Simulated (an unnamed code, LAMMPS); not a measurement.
# Amorphous Hg32S32 (64 atoms): a short ab initio trajectory, part 3 of 3

Aim: follow amorphous Hg32S32 (64 atoms) for a short time with forces from DFT, then look at structure and electrons in the last frame.

unnamed code; Kohn-Sham DFT, PBE, PAW (set soft_2, large core), plane waves.

The cell: 32 Hg and 32 S. The quench rate of 20 K/ps far exceeds what a furnace or splat quench reaches. The network of bonds at the start is that of the classical potential that made the cell. Only the Γ point is sampled, in a cell whose shortest periodic width is 12 Å. The levels lack spin–orbit coupling.

So far. Step 4 (Dynamics started at 400 K): Over the second half of 252 fs the temperature averages 910 K, rising from about 800 to 947 K (means over the first and last quarter of that half). The conserved energy stays within 0.39 meV/atom, peak to peak. From first frame to last S has the largest mean square displacement, 0.71 Å² at the end; the farthest move is 2.55 Å. The mean temperature of 910 K lies well off the 400 K of the input: without a thermostat, the energy that the start releases heats the cell.

## 6. Single point at the last frame

The last frame is solved again with fuller output, to read the electronic structure of a thermally displaced geometry.

Contents of input.yaml:

```yaml
crystal:
  lattice:
    - [11.8127, 0.0, 0.0]
    - [0.0, 11.8127, 0.0]
    - [0.0, 0.0, 11.8127]
  atoms:
    - { symbol: Hg, position: [0.87306, 0.0635, 0.29609] }
    - { symbol: Hg, position: [0.96669, 0.0716, 0.64544] }
    - { symbol: Hg, position: [0.40803, 0.11007, 0.83125] }
    - { symbol: Hg, position: [0.73122, 0.43546, 0.33974] }
    - { symbol: Hg, position: [0.92988, 0.35717, 0.52868] }
    - { symbol: Hg, position: [0.06206, 0.82615, 0.76127] }
    - { symbol: Hg, position: [0.96095, 0.37547, 0.08262] }
    - { symbol: Hg, position: [0.58049, 0.57652, 0.0573] }
    - { symbol: Hg, position: [0.45816, 0.72585, 0.8368] }
    - { symbol: Hg, position: [0.21298, 0.56676, 0.96647] }
    - { symbol: Hg, position: [0.09779, 0.54007, 0.29168] }
    - { symbol: Hg, position: [0.42571, 0.40221, 0.74862] }
    - { symbol: Hg, position: [0.94297, 0.75571, 0.44157] }
    - { symbol: Hg, position: [0.16798, 0.03425, 0.37916] }
    - { symbol: Hg, position: [0.6193, 0.75193, 0.30724] }
    - { symbol: Hg, position: [0.85781, 0.70999, 0.0804] }
    - { symbol: Hg, position: [0.09095, 0.00525, 0.12443] }
    - { symbol: Hg, position: [0.74681, 0.26746, 0.8453] }
    - { symbol: Hg, position: [0.11045, 0.2466, 0.8449] }
    - { symbol: Hg, position: [0.21158, 0.43785, 0.5367] }
    - { symbol: Hg, position: [0.97109, 0.53722, 0.8253] }
    - { symbol: Hg, position: [0.22558, 0.69586, 0.44684] }
    - { symbol: Hg, position: [0.49943, 0.59879, 0.50105] }
    - { symbol: Hg, position: [0.33256, 0.90762, 0.5913] }
    - { symbol: Hg, position: [0.73294, 0.57487, 0.63357] }
    - { symbol: Hg, position: [0.29312, 0.16481, 0.07636] }
    - { symbol: Hg, position: [0.35091, 0.44213, 0.26699] }
    - { symbol: Hg, position: [0.47532, 0.18707, 0.45248] }
    - { symbol: Hg, position: [0.73873, 0.94039, 0.86175] }
    - { symbol: Hg, position: [0.68575, 0.11989, 0.10488] }
    - { symbol: Hg, position: [0.46866, 0.95186, 0.23301] }
    - { symbol: Hg, position: [0.65432, 0.93401, 0.57461] }
    - { symbol: S, position: [0.48656, 0.90037, 0.72517] }
    - { symbol: S, position: [0.36574, 0.64453, 0.14684] }
    - { symbol: S, position: [0.97937, 0.15179, 0.45441] }
    - { symbol: S, position: [0.96804, 0.17607, 0.03561] }
    - { symbol: S, position: [0.47835, 0.92525, 0.01782] }
    - { symbol: S, position: [0.28778, 0.36783, 0.94089] }
    - { symbol: S, position: [0.83166, 0.29101, 0.2415] }
    - { symbol: S, position: [0.72957, 0.89514, 0.08742] }
    - { symbol: S, position: [0.73434, 0.37589, 0.60251] }
    - { symbol: S, position: [0.66001, 0.72968, 0.51361] }
    - { symbol: S, position: [0.31651, 0.96266, 0.96965] }
    - { symbol: S, position: [0.33258, 0.21325, 0.64121] }
    - { symbol: S, position: [0.53012, 0.40982, 0.39325] }
    - { symbol: S, position: [0.79707, 0.42774, 0.9456] }
    - { symbol: S, position: [0.56305, 0.55341, 0.85124] }
    - { symbol: S, position: [0.2521, 0.70609, 0.82961] }
    - { symbol: S, position: [0.06278, 0.40899, 0.6991] }
    - { symbol: S, position: [0.04502, 0.5765, 0.08551] }
    - { symbol: S, position: [0.9289, 0.84831, 0.24735] }
    - { symbol: S, position: [0.87922, 0.81048, 0.63513] }
    - { symbol: S, position: [0.41457, 0.75368, 0.30845] }
    - { symbol: S, position: [0.54872, 0.2183, 0.97567] }
    - { symbol: S, position: [0.14519, 0.90092, 0.52634] }
    - { symbol: S, position: [0.73885, 0.08084, 0.72287] }
    - { symbol: S, position: [0.09382, 0.02874, 0.8031] }
    - { symbol: S, position: [0.87318, 0.71444, 0.86029] }
    - { symbol: S, position: [0.61415, 0.0705, 0.32081] }
    - { symbol: S, position: [0.71315, 0.59577, 0.19536] }
    - { symbol: S, position: [0.16492, 0.34888, 0.35219] }
    - { symbol: S, position: [0.3141, 0.12192, 0.2786] }
    - { symbol: S, position: [0.33185, 0.57561, 0.63833] }
    - { symbol: S, position: [0.91665, 0.54677, 0.41847] }
kpoints:
  mp_grid: { grid: [1, 1, 1] }
hamiltonian:
  xc: pbe
  pseudopotentials: { kind: paw, core: large }
scf:
  occupations: { method: gaussian, width: 0.025 }
output:
  forces: true
  stress: true
  populations: intrinsic
  dos:
    method: { smearing: { sigma: 0.1 } }
    de: 0.1
    projected: { site_lists: { Hg: [Hg], S: [S] } }
  eigenvalues: true
  write_density: true
  write_potential: true
  volumetric_format: npy
```

Launch:

```sh
$ dft run input.yaml --threads 4 --pin off --max-ram 8192MiB --backend cpu --events-out ev --progress --plain --runs-dir out
```

Numbers of over 12 decimals in the logs are rounded to 6 here.

Output:

```text
[...]
Crystal: 64 atoms, lattice volume = 1648.343 Å³
Basis set: ecut = 420 eV, 32231 PW (Γ), exchange–correlation on 160×160×160 points (8 copies of the dense FFT grid, shifted against one another)
Bands: 352, of which v1, the nominal top of the filled ones, is band 288 counted from 1 (287 counted from 0)
Symmetry: 1 space group operations
[...]
k-points: 1
[...]
SCF iter   1: F=—  HF=-381144.463443 eV  |F-HF|=—  |Δ(HF+E_count)|=         —  Δρ=2.62e-2  dr2=2.17e1  ethr=3.10e-3  ⟨swp⟩=6.0  Hψ=1478  notcnv=0  defer=14
[...]
SCF iter  13: F=-381139.454530 eV  HF=-381139.454530 eV  |F-HF|=1.64e-8  |Δ(HF+E_count)|=   7.51e-8  Δρ=1.21e-6  dr2=7.41e-8  ethr=1.74e-11  ⟨swp⟩=15.0  Hψ=2826  notcnv=0
SCF 1 converged in 13 iterations: F = -381139.454530 eV  dr2 = 7.41e-8
[...]
SCF converged after 13 iterations
Free energy (F): -381139.454530 eV
[...]
Internal energy: -381139.454530 eV  (E = F + TS)
E sigma→0 (E₀):  -381139.454530 eV
Fermi energy:    6.768426 eV
[...]
--- Forces (eV/Å), atoms counted from 1 ---
  atom   1  Hg    -0.50534195    -0.22582354    -0.40155877
  atom   2  Hg    -0.05469511    -0.14065725     0.01209124
  atom   3  Hg     0.23545344     0.55142604    -0.47209816
  atom   4  Hg    -0.00726859    -0.32857744     0.31237699
  atom   5  Hg     0.29967641    -0.32523601    -0.13385063
  atom   6  Hg    -0.05515534    -0.95637230     0.35879915
  atom   7  Hg     0.02702320     0.47172482     0.25032736
  atom   8  Hg    -1.05320898    -0.37152712    -1.28066053
  atom   9  Hg     0.29199975     0.13822025     0.00091149
  atom  10  Hg     0.38242040    -0.57125404     0.18123569
  atom  11  Hg    -0.29079169     0.65407045    -0.09426127
  atom  12  Hg    -0.38207447    -0.39781838     0.31756205
  atom  13  Hg    -0.16731552     0.61532851    -0.02935197
  atom  14  Hg    -0.53197517     0.21320199    -0.19206900
[...]
atom  63  S      0.33309167    -0.22293842    -0.76683248
  atom  64  S      0.03375807    -0.31487093    -0.12606223
  max |Σ_I F_I| component: 1.98e-5 eV/Å
--- Stress (GPa, compression-positive) ---
        2.888197      -0.386894       0.231533
       -0.386894       1.678002      -0.547305
        0.231533      -0.547305       1.854578
  P = ⅓ Tr σ = 2.1403 GPa (21.403 kbar)
--- Band table (eV) ---
[...]
--- intrinsic populations: 64 sites ---
  site symbol       q [e]
     0     Hg     11.0658
     1     Hg     11.0140
     2     Hg     11.0544
[...]
63      S      7.1713
  spilling = -0.000000 (of n_electrons = 576.000000)
```

Elapsed: 24 s, on 4 threads of Arm Neoverse V2, shared host; peak memory 1.9 GiB; 92 s of CPU time.

Numbers from this run:

```yaml
free_energy: -381139.4545 eV
free_energy_per_atom: -5955.3040 eV/atom
scf_cycles: 13
pressure: 2.14 GPa
r_m_s_force_component: 0.5701 eV/Å
longest_force: 2.24 eV/Å
fermi_energy: 6.768 eV
spacing_of_highest_filled_and_lowest_empty_level: 0.401 eV
```

Neighbours are counted within 3.15 Å (Hg-S), 2.37 Å (S-S), the cutoffs taken from the dynamics.

Length of the force by element and coordination:

```csv
element,coordination,atoms,mean length of the force (eV/Å),spread,least,most
Hg,all,32,0.769,0.452,0.151,2.24
Hg,2,3,0.791,0.227,0.538,1.09
Hg,3,12,0.917,0.614,0.151,2.24
Hg,4,15,0.623,0.284,0.173,1.24
Hg,5,2,0.945,0.0785,0.866,1.02
S,all,32,1.000,0.393,0.258,2.08
S,2,1,0.883,0,0.883,0.883
S,3,13,0.996,0.397,0.365,1.74
S,4,17,1.05,0.367,0.341,2.08
S,5,1,0.258,0,0.258,0.258
```

Intrinsic-atomic-orbital charges by element and coordination:

```csv
element,coordination,atoms,mean charge (e),spread,least,most
Hg,all,32,0.938,0.140,0.339,1.08
Hg,2,3,0.813,0.171,0.574,0.965
Hg,3,12,0.910,0.181,0.339,1.06
Hg,4,15,0.974,0.0627,0.863,1.08
Hg,5,2,1.01,0.0343,0.981,1.05
S,all,32,-0.938,0.151,-1.17,-0.450
S,2,1,-0.548,0,-0.548,-0.548
S,3,13,-0.903,0.167,-1.03,-0.450
S,4,17,-0.984,0.0977,-1.17,-0.666
S,5,1,-0.987,0,-0.987,-0.987
```

Density of states as counts of states in windows of 1 eV (from the Fermi level), total and the larger projections:

```csv
from (eV),to (eV),total,Hg d,S p,Hg s,S s
-14,-13,20.5,1.5,0.2,2.0,16.7
-13,-12,29.4,1.9,0.4,1.8,25.2
-12,-11,7.6,0.5,0.2,0.3,6.6
-11,-10,1.5,0.1,0.2,0.0,1.2
-10,-9,0.0,0.0,0.0,0.0,0.0
-9,-8,7.5,5.5,1.5,0.3,0.1
-8,-7,100.1,84.6,11.9,2.4,0.9
-7,-6,203.9,190.9,8.2,2.5,2.0
-6,-5,25.4,13.1,6.2,4.8,1.1
-5,-4,35.3,7.0,15.8,10.4,1.7
-4,-3,26.2,3.1,17.0,4.5,0.9
-3,-2,40.6,3.7,33.0,2.0,0.5
-2,-1,45.3,3.8,37.7,1.8,0.5
-1,0,27.6,1.9,22.5,1.8,0.4
0,1,16.3,0.4,8.2,5.8,0.5
1,2,24.3,0.5,10.2,9.7,0.6
2,3,20.1,0.3,7.6,7.6,0.4
3,4,26.2,0.2,4.0,2.4,0.2
4,5,27.6,0.1,1.5,0.8,0.1
```

Between -16 and -14 eV lie 5 more states.

The levels nearest the highest filled one (over half full), pooled over k-points and spins:

```csv
level less the highest filled one (eV),occupation
-0.381,2
-0.350,2
-0.284,2
-0.198,2
-0.0567,2
0,2
0.401,0
0.417,0
0.779,0
0.868,0
0.971,0
1.05,0
```

Electrostatic potential energy in the bc plane at fractional x = 0.730, with atoms of Hg and S within 0.2 Å of it. With pseudopotentials it is smooth inside the atoms' cores, unlike the true potential.

Ten even steps from '0' (-42 eV) to '9' (12 eV), each cell a mean:
```
999999999999876799999999999999889
899999987678866799999999999986435
489999720016888999999999999971000
389998500004899999999999999961000
677788720026999999999999999985213
742248876679999999999999999998888
623327999999999998767899999999999
742258999998778973001589999999999
888889999973225860000289999998888
899999999852323772000489999987657
899999999974336897656888789987657
999999999998889999999987678998888
999999999999999999999998889999999
999999999999987789999999999999999
999999999998510148999999999999999
999999999998200017999999999999999
999999999998400027899999889999999
999999999999865578766799999999999
999999999999999997322389999999999
998768999999999997222379999998899
984112799999999998644689999853368
973001689999999999988999999623337
986435899999999999999999999732248
999888999999999999999999999976689
```
Columns run along b (11.8 Å; values clipped at the 3rd and 97th percentile), rows up along c (11.8 Å). Atoms in or near the plane, at fractional coordinates: Hg at (0.44, 0.34), Hg at (0.27, 0.85), Hg at (0.57, 0.63), Hg at (0.94, 0.86), S at (0.90, 0.09), S at (0.38, 0.60), S at (0.08, 0.72), S at (0.60, 0.20).

Valence density in the bc plane at fractional x = 0.730, with atoms of Hg and S within 0.2 Å of it. It is the smooth field of the valence electrons, not physical close to the nuclei.

Values in e/Å³, 13 rows by 16 columns, each cell a mean:
```
0.2 0.1 0.1 0.2 0.3 0.3 0.6 0.6 0.2 0.0 0.0 0.0 0.0 0.1 0.6 0.7
0.8 0.1 0.2 1.6 3.1 1.2 0.4 0.3 0.1 0.0 0.0 0.0 0.0 0.3 2.6 3.4
0.8 0.6 0.4 1.2 2.5 0.9 0.1 0.0 0.0 0.0 0.0 0.0 0.0 0.2 1.3 1.8
0.8 0.7 0.7 0.2 0.2 0.2 0.2 0.1 0.4 0.8 0.2 0.0 0.0 0.0 0.1 0.2
0.4 0.6 0.3 0.1 0.2 0.8 0.8 0.6 2.3 3.6 1.2 0.1 0.1 0.1 0.2 0.3
0.2 0.1 0.0 0.0 0.2 0.8 0.9 0.5 1.0 1.8 0.6 0.4 0.3 0.2 0.6 0.7
0.1 0.0 0.0 0.0 0.0 0.2 0.3 0.1 0.1 0.1 0.2 0.6 0.4 0.1 0.2 0.2
0.0 0.0 0.0 0.0 0.0 0.2 1.0 1.2 0.2 0.0 0.1 0.2 0.1 0.0 0.0 0.0
0.1 0.2 0.1 0.0 0.1 0.5 3.0 3.5 0.7 0.1 0.1 0.1 0.1 0.1 0.0 0.0
0.1 0.1 0.1 0.1 0.2 0.3 0.9 1.1 0.5 0.7 0.5 0.2 0.1 0.1 0.0 0.0
0.1 0.5 0.6 0.2 0.2 0.1 0.1 0.1 0.6 0.9 0.9 0.2 0.1 0.2 0.3 0.2
0.4 2.1 2.3 0.4 0.1 0.0 0.0 0.0 0.2 0.5 0.3 0.1 0.2 0.8 0.7 0.7
0.2 0.6 0.7 0.1 0.0 0.1 0.2 0.2 0.1 0.1 0.1 0.1 0.1 0.5 0.8 0.5
```
Columns run along b (11.8 Å), rows up along c (11.8 Å). Atoms in or near the plane, at fractional coordinates: Hg at (0.44, 0.34), Hg at (0.27, 0.85), Hg at (0.57, 0.63), Hg at (0.94, 0.86), S at (0.90, 0.09), S at (0.38, 0.60), S at (0.08, 0.72), S at (0.60, 0.20).

Mean intrinsic-atomic-orbital charges: Hg +0.94, S -0.94 e. The largest share in the top eV of filled states is S p (85 % of the projected weight), and in the lowest eV of empty states S p (53 % of the projected weight).

The surroundings of Hg17, which has 2 bonded neighbours where the commonest count for Hg is 4, nearest first, numbered as they follow in the input and with coordinates relative to it.

```csv
atom,x,y,z,distance (Å),bonds,intrinsic-atomic-orbital charge (e),Fx,Fy,Fz (eV/Å)
Hg17,0.00,0.00,0.00,0.00,2,0.57,-0.51,-0.05,-0.16
S36,-1.45,2.02,-1.05,2.70,3,-0.95,0.72,-0.76,-0.52
S51,-1.91,-1.85,1.45,3.03,4,-0.96,0.63,0.82,0.40
Hg26,2.39,1.88,-0.57,3.09,3,0.88,0.24,0.69,-0.96
Hg14,0.91,0.34,3.01,3.16,3,1.00,-0.53,0.21,-0.19
S43,2.66,-0.50,-1.83,3.27,3,-0.45,-0.69,0.46,0.06
Hg1,-2.57,0.69,2.03,3.35,4,0.93,-0.51,-0.23,-0.40
S62,2.64,1.38,1.82,3.49,4,-1.00,0.97,0.10,-0.05
S57,0.03,0.28,-3.80,3.81,3,-1.03,0.06,0.66,0.17
Hg19,0.23,2.85,-3.30,4.37,4,0.94,0.12,-0.02,0.31
S35,-1.32,1.73,3.90,4.46,4,-0.99,0.22,0.40,0.75
Hg16,-2.75,-3.49,-0.52,4.47,5,1.05,0.36,0.23,-0.75
S40,-4.27,-1.30,-0.44,4.48,3,-0.93,-0.19,0.78,-1.55
```

The column of bonds counts only the pairs Hg-S within 3.15 Å, S-S within 2.37 Å; other neighbours, such as metal atoms beside each other in a compound, aren't counted, and periodic images can show an atom twice.

## 7. What came out

- mean temperature, second half: 910.2 K
- temperature swing, second half: 72.78 K
- mean pressure, second half: 3.103 GPa
- slope of the conserved energy against time, by least squares: -0.0503 meV/atom/ps
- free energy per atom: -5955.3040 eV/atom
- pressure: 2.14 GPa
- r.m.s. force component: 0.5701 eV/Å
- gap (highest filled to lowest empty level): 0.401 eV
- wall time of the 3 DFT runs: 18 min

What this shows: Over the second half of 252 fs the temperature averages 910 K, rising from about 800 to 947 K (means over the first and last quarter of that half). The conserved energy stays within 0.39 meV/atom, peak to peak. The mean temperature of 910 K lies well off the 400 K of the input: without a thermostat, the energy that the start releases heats the cell. The count of bonds goes from 125 in the first frame to 113 in the last, by one set of cutoffs: 19 pairs passed out of them and 7 came within. The run spans 0.25 ps, too short for its means to be equilibrium values. With the cutoffs above, 47 % of Hg atoms have 4 and 53 % of S atoms have 4 bonded neighbours. Filled and empty levels are parted by 0.401 eV (at Γ alone); a semilocal functional tends to put such gaps too low. In a disordered cell it changes from sample to sample, and tail or defect levels can set it.

**Limits.** The starting topology of bonds comes from the classical model; in DFT 19 of its 125 bonded pairs passed out of the cutoffs and 7 came within them. The pressure of 2.1 GPa is that of one thermal frame at a volume set beforehand, without the kinetic term.

[Logs are printed without paths, hosts, clocks, repeated set-up lines and the standing remarks that a program may print on its own settings, such as how far it seeks lower states.]

[Hosts, paths, dates, database ids (printed as entryN), source tags and the programs' standing remarks are cut or masked in the printed files.]
